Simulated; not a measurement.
## WS2 monolayer (2H): optical mode 3 E' to A1 single part against strain, fitted and tested on a withheld row

System: WS2 monolayer (2H), 1 W and 2 S in the cell.

Method: DFT PBEsol, scalar-relativistic, plane waves, PAW; PAW set soft_1. Settings shared by all rows: cutoff 420 eV, 12×12×1 k-mesh. The width is clamped, so the contraction across the strain that a free sheet shows is left out. These are harmonic frequencies at zero temperature: anharmonic shifts, linewidths and thermal expansion are left out. Spin-orbit coupling is left out, which can matter for the heavy elements here. The starting cell was built on a prototype and not taken from a measurement. The PAW files were made for PBE; the program adapts parts of them to the functional of the run, but their partial waves stay those of PBE, an approximation that was not tested in this session. Only the zone centre was solved, so an instability at another wavevector cannot show here.

Optical modes are counted from below at rest and tracked from member to member by their patterns, and modes that stay within 0.3 cm⁻¹ of each other stand once; the cell is clamped and the atoms are relaxed.

Computed values, one withheld:

```csv
strain (%),optical mode 3 E' to A1 single part (cm⁻¹)
-3,363.53
-2,361.18
-1,358.52
0,355.58
1,352.37
2,348.93
3,345.26
4,?
5,337.34
```

What optical mode 3 E' to A1 single part should the row at strain = 4 % hold? Fit a suitable law to the other rows.

**Law.** A mode that keeps its pattern shifts smoothly with strain, linearly at first; a cubic holds the slope and its change. In symbols, ω = c0 + c1 x + c2 x² + c3 x³, x in %, with optical mode 3 E' to A1 single part in cm⁻¹.

**Fit.** Least squares on 8 rows gives c0 = 355.579, c1 = -3.0764, c2 = -0.13152 and c3 = 0.0034516.

```
strain (%)  computed      fit  computed − fit
        -3    363.53  363.531          -0.001
        -2    361.18  361.178           0.002
        -1    358.52  358.520           0.000
         0    355.58  355.579           0.001
         1    352.37  352.375          -0.005
         2    348.93  348.928           0.002
         3    345.26  345.259           0.001
         5    337.34  337.340           0.000
```

At zero strain the mode shifts by -3.08 cm⁻¹, or -0.865 %, for each percent of strain.

**Prediction.** At strain = 4 % the law predicts 341.390 cm⁻¹. The computed value is 341.40 cm⁻¹, 0.010 above the prediction (under 0.1 % of it). The row lies between fitted rows, so this is an interpolation. The miss is 4.9 times the rms residual of the fit, 0.002.

Wall times in the study that this comes from, which may hold more runs than are used here (PBEsol, WS2, 3 atoms, k-mesh 12×12×1, cutoff 420 eV), all on 4 threads of Arm Neoverse V2, shared host:

| run | runs | wall time |
| --- | --- | --- |
| cell relaxation | 2 | 12 to 14 s each |
| DFPT phonons | 9 | 28 to 39 s each |
| relaxation of atoms | 8 | 19 to 29 s each |

[Logs are printed without paths, hosts, clocks, repeated set-up lines and the standing remarks that a program may print on its own settings, such as how far it seeks lower states.]

[Hosts, paths, dates, database ids (printed as entryN), source tags and the programs' standing remarks are cut or masked in the printed files.]
